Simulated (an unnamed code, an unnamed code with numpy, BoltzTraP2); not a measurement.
# Carriers in Al2SbP (invented, CuAu-ordered zincblende type), part 3 of 4

Wanted: the gap, valleys, effective masses and constant-relaxation-time transport of Al2SbP (invented, CuAu-ordered zincblende type).

unnamed code; DFT LDA, scalar-relativistic, plane waves, PAW.

So far, gap on the ground-state mesh (eV): step 2 (a first look on a coarse mesh) 0.887; step 3 (relaxing cell and atoms, k-mesh 6×6×4) 0.543; step 4 (relaxing cell and atoms, k-mesh 10×10×6, smearing width 0.02 eV) 0.547. The relaxed cell has a = 4.071, c = 5.777 Å (conventional setting).

### Step 7. Effective masses

The curvature is taken from levels at small steps around each extremum, in 13 directions and at two step lengths.

The input, input.yaml:

```yaml
crystal:
  lattice:
    - [4.071157436, 0.0, 0.0]
    - [0.0, 4.071157436, 0.0]
    - [0.0, 0.0, 5.7774492879]
  atoms:
    - { symbol: P, position: [0.0, 0.0, 0.0] }
    - { symbol: Sb, position: [0.5, 0.5, 0.5] }
    - { symbol: Al, position: [0.0, 0.5, 0.2221580228] }
    - { symbol: Al, position: [0.5, 0.0, 0.7778419772] }
kpoints:
  mp_grid: { grid: [10, 10, 6] }
hamiltonian:
  xc: lda
scf:
  occupations: { method: gaussian, width: 0.01 }
  n_extra_bands: 10
output:
  eigenvalues: true
  eigenstates:
    kpoints:
      - [-0.5, -0.5, 0.0]
      - [-0.494816441, -0.5, 0.0]
      - [-0.5, -0.494816441, 0.0]
      - [-0.5, -0.5, 0.007356077]
      - [-0.496334671, -0.496334671, 0.0]
      - [-0.496334671, -0.503665329, 0.0]
      - [-0.496334671, -0.5, 0.005201532]
      - [-0.496334671, -0.5, -0.005201532]
      [... 257 more points cut here ...]
checkpoint:
  read: start.run
  write: ck
  compress: false
  write_wavefunctions: false
  write_every: 100000
```

Launch:

```sh
> dft run input.yaml --threads 2 --pin off --max-ram 5120MiB --backend cpu --events-out ev --progress --plain --runs-dir out
```

Numbers of over 12 decimals in the logs are rounded to 6 here.

The log of the run:

```text
[...]
Crystal: 4 atoms, lattice volume = 95.757 Å³
Basis set: ecut = 420 eV, 1875 PW (Γ)
Bands: 23, of which v1, the nominal top of the filled ones, is band 13 counted from 1 (12 counted from 0)
Symmetry: 8 space group operations
[...]
k-points: 84 of 600 (time reversal used)
[...]
SCF iter   3: F=-8088.770390 eV  HF=-8088.770390 eV  |F-HF|=1.17e-9  |Δ(HF+E_count)|=  9.63e-10  Δρ=1.06e-6  dr2=1.55e-9  ethr=1.54e-11  ⟨swp⟩=1.0  Hψ=4221  notcnv=0
SCF 1 converged in 3 iterations: F = -8088.770390 eV  dr2 = 1.55e-9
[...]
SCF converged after 3 iterations
Free energy (F): -8088.770390 eV
[...]
Internal energy: -8088.770390 eV  (E = F + TS)
E sigma→0 (E₀):  -8088.770390 eV
Fermi energy:    6.338886 eV
[...]
--- Band table (eV; the first three rows and the last of 84) ---
  k-point 0: bands = [... 9 lower, 3.3310, 5.7498, 6.0654, 6.0654, 6.6236, 7.4537, 8.5954, 9.5984, ... 6 higher]
  k-point 1: bands = [... 9 lower, 3.3974, 5.0279, 5.8297, 5.8297, 6.9231, 7.6062, 9.1005, 9.5258, ... 6 higher]
  k-point 2: bands = [... 9 lower, 3.5587, 3.8640, 5.3933, 5.3933, 7.2917, 7.9087, 9.0920, 9.9951, ... 6 higher]
  k-point 83: bands = [... 9 lower, 2.6286, 2.6286, 2.9042, 2.9123, 9.7894, 9.9113, 10.8076, 10.8076, ... 6 higher]
```

The job ended after 19 s (2 threads of Intel Xeon Platinum 8375C at 2.90GHz (Ice Lake), shared host; peak memory 0.59 GiB).

Numbers from this step:

- gap: 0.5469 eV
- least direct gap at the extrema: 0.5582 eV

Principal masses from central differences at 0.008 and 0.03 1/Å; none where several bands meet, where no mass tensor could be fitted or where the gap at the point is too small for a parabola. Band extrema:

| band | point | k1 | k2 | k3 | valleys in the zone | degeneracy | E - E_VBM (eV) | direct gap there (eV) | m1 (m_e) | m2 (m_e) | m3 (m_e) | DOS mass of one valley (m_e) | conductivity mass (m_e) | non-parabolicity (1/eV) |
| --- | --- | --- | --- | --- | --- | --- | --- | --- | --- | --- | --- | --- | --- | --- |
| conduction | M | -0.5 | -0.5 | 0 | 1 | 1 | 0.5469 | 2.736 | 0.173 | 0.34 | 0.34 | 0.272 | 0.258 | - |
| conduction | Γ | 0 | 0 | 0 | 1 | 1 | 0.5582 | 0.5582 | 0.21 | 0.21 | 0.211 | 0.21 | 0.21 | - |
| conduction | R | 0 | -0.5 | -0.5 | 2 | 1 | 1.187 | 1.423 | 0.155 | 0.218 | 0.333 | 0.224 | 0.214 | - |
| valence | Γ | 0 | 0 | 0 | 1 | 2 | 0 | 0.5582 | - | - | - | - | - | - |
| valence | R | 0 | -0.5 | -0.5 | 2 | 1 | -0.2358 | 1.423 | 0.105 | 1.1 | 2.59 | 0.669 | 0.278 | 0.76 |

Cartesian directions of the cell. Directional masses, by row:

```
      band  point  branch from the edge  offset from the edge (eV)  m along 100 (m_e)  m along 010 (m_e)  m along 001 (m_e)  m along 110 (m_e)  m along 101 (m_e)  m along 011 (m_e)  m along 111 (m_e)
conduction      M                     1                          0               0.34               0.34              0.173               0.34               0.23               0.23              0.258
conduction      Γ                     1                          0               0.21               0.21               0.21               0.21               0.21               0.21               0.21
conduction      R                     1                          0              0.155              0.332              0.218              0.212              0.181              0.264              0.214
   valence      Γ                     1                          0               8.04               8.04              0.462              0.342              0.876              0.876              0.374
   valence      Γ                     2                          0             0.0969             0.0969              0.462              0.133              0.161              0.161              0.175
   valence      R                     1                          0              0.105                1.1               2.55              0.192              0.202               1.55              0.278
```

The band alignment (eV, zero at the valence-band maximum):

|  | energy (eV) |
| --- | --- |
| conduction M | 0.55 |
| conduction Γ | 0.56 |
| conduction R | 1.19 |
| valence Γ | 0.00 |
| valence Γ | 0.00 |
| valence R | -0.24 |

The refined gap is 0.547 eV, within a few meV of the value on the ground-state mesh. Spin–orbit coupling is left out, and with these heavy atoms it can move the edges and change the masses.

### Step 8. Transport from the interpolated bands

The bands are interpolated by star functions and summed on a fine mesh. With rigid bands and one relaxation time τ, the Seebeck coefficient is free of τ and the conductivities scale with it.

This step: DFT LDA, scalar-relativistic, plane waves, PAW (unnamed code with numpy post-processing).

Numbers from this step:

```
hole density-of-states mass at 300 K     : 1.25 m_e, all valleys
electron density-of-states mass at 300 K : 0.353 m_e, all valleys; rough where light
gap used                                 : 0.5469 eV
```

Rigid bands, constant relaxation time; rows that the mesh does not resolve are left out; y agrees with x. Transport, by row, the first 40 of 47 rows:

```csv
T (K),"doping (cm^-3, + holes)",mu - E_VBM (eV),S x (uV/K),S z (uV/K),sigma/tau x (1/(Ω m s)),sigma/tau z (1/(Ω m s)),kappa_e/tau x (W/(m K s)),kappa_e/tau z (W/(m K s)),S² sigma/tau x (W/(m K² s)),S² sigma/tau z (W/(m K² s)),"R_H, B along z (cm³/C)",Lorenz number (1e-8 V²/K²),conductivity mass (m_e),minority/majority carriers,mean S with tau ~ 1/DOS (uV/K)
300,-1.00e21,1.123,-26.6,-25.3,6.00e19,6.00e19,4.36e14,3.95e14,4.26e10,3.83e10,-0.00319,2.35,0.47,4.70e-21,-6.7
300,-3.00e20,0.8654,-38.3,-30.1,2.05e19,2.38e19,1.49e14,1.72e14,3.01e10,2.15e10,-0.0181,2.42,0.392,3.40e-16,-11.2
300,-1.00e20,0.7212,-64.8,-59.2,7.79e18,1.00e19,5.45e13,6.95e13,3.27e10,3.51e10,-0.0627,2.32,0.33,2.70e-13,-29.3
300,-3.00e19,0.6282,-118,-112.2,2.59e18,3.58e18,1.66e13,2.23e13,3.61e10,4.50e10,-0.216,2.11,0.29,3.30e-11,-72.6
300,-3.00e18,0.5366,-283.8,-277.6,2.76e17,3.98e17,1.60e12,2.22e12,2.22e10,3.07e10,-2.17,1.9,0.267,1.10e-8,-224.3
300,-1.00e18,0.5054,-375.4,-369,9.24e16,1.34e17,5.30e11,7.39e11,1.30e10,1.82e10,-6.49,1.88,0.265,1.10e-7,-312.3
300,-1.00e17,0.4446,-572.3,-565.8,9.26e15,1.35e16,5.30e10,7.40e10,3.03e9,4.31e9,-64.9,1.88,0.264,1.20e-5,-507.3
300,1.00e17,0.1515,724.9,695.1,7.84e15,5.28e15,4.39e10,2.84e10,4.12e9,2.55e9,25.7,1.85,0.403,1.20e-5,666
300,1.00e18,0.0917,526.6,497.1,7.86e16,5.28e16,4.38e11,2.82e11,2.18e10,1.30e10,2.56,1.84,0.403,1.20e-7,468.1
300,3.00e18,0.0627,432.1,403,2.36e17,1.58e17,1.32e12,8.46e11,4.41e10,2.56e10,0.846,1.84,0.402,1.30e-8,373.9
300,1.00e19,0.0296,329.1,301.6,7.96e17,5.20e17,4.47e12,2.84e12,8.62e10,4.73e10,0.247,1.86,0.4,1.10e-9,272
300,3.00e19,-0.0045,237,213.3,2.44e18,1.52e18,1.39e13,8.59e12,1.37e11,6.90e10,0.0764,1.9,0.396,9.60e-11,183
300,1.00e20,-0.0538,143.8,129.8,8.35e18,4.66e18,5.02e13,2.88e13,1.73e11,7.86e10,0.0196,2.02,0.396,4.30e-12,97.9
300,3.00e20,-0.1254,79.6,75.8,2.40e19,1.23e19,1.64e14,8.42e13,1.52e11,7.08e10,0.00544,2.28,0.421,8.90e-14,38.7
300,1.00e21,-0.2492,60.7,49.7,6.86e19,3.28e19,5.38e14,2.45e14,2.53e11,8.11e10,0.0013,2.59,0.497,2.20e-16,-0.8
600,-1.00e21,1.115,-51.9,-43.2,5.97e19,5.77e19,9.00e14,8.59e14,1.61e11,1.08e11,-0.00319,2.5,0.477,4.50e-11,-10.1
600,-3.00e20,0.8539,-76.9,-66.7,2.02e19,2.32e19,2.89e14,3.19e14,1.20e11,1.03e11,-0.0175,2.35,0.399,2.30e-8,-26.8
600,-1.00e20,0.7032,-123.2,-112.9,7.53e18,9.47e18,9.99e13,1.19e14,1.14e11,1.21e11,-0.0607,2.17,0.345,1.30e-6,-65.1
600,-3.00e19,0.5961,-199.2,-189.2,2.42e18,3.21e18,3.01e13,3.71e13,9.62e10,1.15e11,-0.211,2.01,0.315,3.40e-5,-136.1
600,-1.00e19,0.5243,-283.3,-273.6,8.31e17,1.12e18,1.03e13,1.26e13,6.67e10,8.40e10,-0.639,1.99,0.304,4.00e-4,-217.7
600,-3.00e18,0.4567,-376.9,-370.8,2.54e17,3.45e17,4.32e12,4.46e12,3.61e10,4.74e10,-2.11,2.56,0.299,0.005,-314.8
600,-1.00e18,0.4003,-421.2,-442.2,9.14e16,1.22e17,4.84e12,3.37e12,1.62e10,2.38e10,-5.62,7.14,-,0.043,-397.8
600,-1.00e17,0.3302,-82.6,-320,3.66e16,3.89e16,9.95e12,6.92e12,2.49e8,3.99e9,-7.77,39.9,-,0.63,-417.2
600,1.00e17,0.3065,183.4,-118.1,3.60e16,3.18e16,1.01e13,8.30e12,1.21e9,4.44e8,-3.59,45.7,-,0.63,-331.3
600,1.00e18,0.237,558.1,462.6,8.60e16,5.09e16,5.13e12,5.55e12,2.68e10,1.09e10,1.39,11.8,-,0.043,267.7
600,3.00e18,0.1818,519.7,489.5,2.39e17,1.34e17,4.46e12,3.44e12,6.45e10,3.20e10,0.612,3.37,0.417,0.0052,413.3
600,1.00e19,0.1186,423.8,403.4,7.88e17,4.36e17,1.04e13,5.68e12,1.41e11,7.09e10,0.188,2.2,0.421,4.60e-4,348.5
600,3.00e19,0.0585,331.6,313,2.36e18,1.29e18,3.04e13,1.55e13,2.59e11,1.26e11,0.0617,2.12,0.422,4.80e-5,259.3
600,1.00e20,-0.015,234.7,218.9,7.80e18,4.12e18,1.04e14,5.10e13,4.30e11,1.97e11,0.0174,2.18,0.429,3.50e-6,162.5
600,3.00e20,-0.0997,160.3,146.9,2.25e19,1.13e19,3.22e14,1.49e14,5.79e11,2.44e11,0.00516,2.35,0.45,2.20e-7,84
600,1.00e21,-0.2272,111.2,95.1,6.81e19,3.11e19,9.74e14,4.26e14,8.41e11,2.81e11,0.00117,2.36,0.505,5.70e-9,29.6
900,-1.00e21,1.099,-80.2,-66.9,5.97e19,5.71e19,1.41e15,1.30e15,3.84e11,2.55e11,-0.00317,2.59,0.479,1.50e-7,-16.2
900,-3.00e20,0.8341,-114.8,-100.2,1.99e19,2.22e19,4.32e14,4.52e14,2.62e11,2.23e11,-0.0166,2.36,0.409,1.50e-5,-46.2
900,-1.00e20,0.6724,-172.7,-158.5,7.23e18,8.78e18,1.49e14,1.63e14,2.16e11,2.21e11,-0.0577,2.2,0.364,3.70e-4,-100.3
900,-3.00e19,0.5455,-251.9,-241.7,2.30e18,2.90e18,5.92e13,5.71e13,1.46e11,1.70e11,-0.198,2.6,0.34,0.0062,-182.5
900,-1.00e19,0.4538,-286.2,-306.3,8.64e17,1.07e18,6.12e13,4.00e13,7.08e10,1.01e11,-0.512,6.44,-,0.058,-259
900,-3.00e18,0.3839,-155.9,-285.3,4.61e17,5.06e17,9.62e13,5.70e13,1.12e10,4.12e10,-0.727,19.4,-,0.33,-296.3
900,-1.00e18,0.3558,-22.9,-220.1,4.06e17,3.98e17,1.08e14,6.90e13,2.12e8,1.93e10,-0.605,26.2,-,0.68,-286.9
900,-1.00e17,0.3424,52.1,-171.8,3.97e17,3.64e17,1.10e14,7.45e13,1.08e9,1.07e10,-0.493,28.3,-,0.96,-272.6
900,1.00e17,0.3394,69.3,-159.4,3.97e17,3.58e17,1.10e14,7.56e13,1.90e9,9.09e9,-0.465,28.6,-,0.96,-268.3
```

Mean of the diagonal. The Seebeck coefficient by p-type doping:

| p-type doping (cm^-3) | 300 K (μV/K) | 600 K (μV/K) | 900 K (μV/K) |
| --- | --- | --- | --- |
| 1.0e17 | 715 | 82.9 | -7 |
| 1.0e18 | 517 | 526 | 63.9 |
| 3.0e18 | 422 | 510 | 205 |
| 1.0e19 | 320 | 417 | 392 |
| 3.0e19 | 229 | 325 | 384 |
| 1.0e20 | 139 | 229 | 297 |
| 3.0e20 | 78.4 | 156 | 216 |
| 1.0e21 | 57.1 | 106 | 143 |

The density of states has structure finer than the step of the table below, so its rows give means over 0.1 eV, whole bins alone (the curve runs from -1.5 to 2.04 eV). Peaks (eV: height): -1.44: 2.62, -0.72: 1.95, -0.52: 1.96, 1.98: 2.18.

Table of density of states by energy, zero at the valence-band maximum; means over each step:

energy (eV), density of states (states/eV/cell) and a bar:
```
     -1.4       2.51 ##############################
     -1.3       2.21 ##########################
     -1.2       1.99 ########################
     -1.1       1.73 #####################
     -1.0       1.52 ##################
     -0.9       1.49 ##################
     -0.8       1.75 #####################
     -0.7       1.85 ######################
     -0.6       1.76 #####################
     -0.5       1.68 ####################
     -0.4       1.66 ####################
     -0.3       1.27 ###############
     -0.2       0.53 ######
     -0.1       0.29 ###
      0.0       0.07 #
      0.1       0.00 
      0.2       0.00 
      0.3       0.00 
      0.4       0.00 
      0.5       0.00 
      0.6       0.04 
      0.7       0.08 #
      0.8       0.14 ##
      0.9       0.19 ##
      1.0       0.26 ###
      1.1       0.34 ####
      1.2       0.44 #####
      1.3       0.58 #######
      1.4       0.81 ##########
      1.5       1.14 ##############
      1.6       1.54 ##################
      1.7       1.71 ####################
      1.8       1.86 ######################
      1.9       2.01 ########################
```

The hot, lightly doped rows show conduction by both carriers. Its onset is set by the gap, which a semilocal level does not get right.

Settings: bands on 14×14×10 points, 1379 star functions (5 a point), sums on 81×81×55; no shift of the gap.

The thermal density-of-states mass of electrons, 0.35 mₑ, differs from 0.27 mₑ from the curvature and the valley count: further valleys within a few kT add their states.

### Step 9. BoltzTraP2

BoltzTraP2 reads the same dense bands, as an independent check.

This step: DFT LDA, scalar-relativistic, plane waves, PAW; rigid bands, constant relaxation time (BoltzTraP2 26.3.1).

Launch:

```sh
> btp2 -vv -n 2 interpolate -m 10 -e -0.1 -E 0.1 boltztrap.boltztrap
> btp2 -vv -n 2 integrate interpolation.bt2 200:900:200
```

The log of the run:

```text
[... loader messages cut ...]
INFO    │ successfully loaded a VASP calculation
INFO    │ Fermi energy: 0.232950
INFO    │ Number of independent second-order linear response tensors: 2
INFO    │ Nvalence (before BANDANA) = 26.0
INFO    │ BANDANA output
INFO    │ 9 0.082675 0.150192 True
INFO    │ 10 0.093924 0.211301 True
INFO    │ 11 0.106729 0.222898 True
INFO    │ 12 0.107025 0.222898 True
INFO    │ 13 0.242997 0.359755 True
INFO    │ 14 0.273797 0.364232 True
INFO    │ 15 0.279786 0.400840 True
INFO    │ 16 0.279786 0.406757 True
INFO    │ Nvalence (after BANDANA chops off low and high lying bands) = 8.0
INFO    │ there are 216 irreducible k points in the input
INFO    │ 2160 irreducible k points have been requested
INFO    │ 16 unique rotations
INFO    │ 34560 total k points in the sphere
INFO    │ 2514 irreducible k points have been generated
INFO    │ the interpolation took 0.308 s
INFO    │ about to save the results to <dir>
INFO    │ saving the results took 0.123 s
INFO    │ successfully loaded a BT2 calculation
INFO    │ Fermi energy: 0.232950
INFO    │ sucessfully loaded interpolation.bt2
INFO    │ rebuilding the bands took 0.604 s
INFO    │ computing the DOS took 0.343 s
INFO    │ smoothing the DOS took 0.000745 s
INFO    │ Temperatures: [200. 400. 600. 800.]
INFO    │ Fermi level from DFT: 0.232950
INFO    │ Refined Fermi level: 0.232980
INFO    │ Intrinsic chemical potential for each T: [0.2329805  0.2329805  0.2329805  0.23512687]
INFO    │ Chemical potentials: [0.10568195 0.10599862 0.10631528 0.10663194 0.10694861 0.10726527
INFO    │  ...
INFO    │ computing the FD moments took 0.456 s
INFO    │ trace output file: interpolation.trace
INFO    │ conductivity/seebeck output file: interpolation.condtens
INFO    │ Hall coefficient output file: interpolation.halltens
INFO    │ JSON output file: interpolation.btj
```

Run time: 5.8 s. Hardware: 2 threads; peak memory 0.59 GiB; 6.6 s of CPU time.

[end of part 3 of 4]

[Launcher and loader lines and one remark on files are left out of these logs.]

[Logs are printed without paths, hosts, clocks, repeated set-up lines and the standing remarks that a program may print on its own settings, such as how far it seeks lower states.]

[Hosts, paths, dates, database ids (printed as entryN), source tags and the programs' standing remarks are cut or masked in the printed files.]
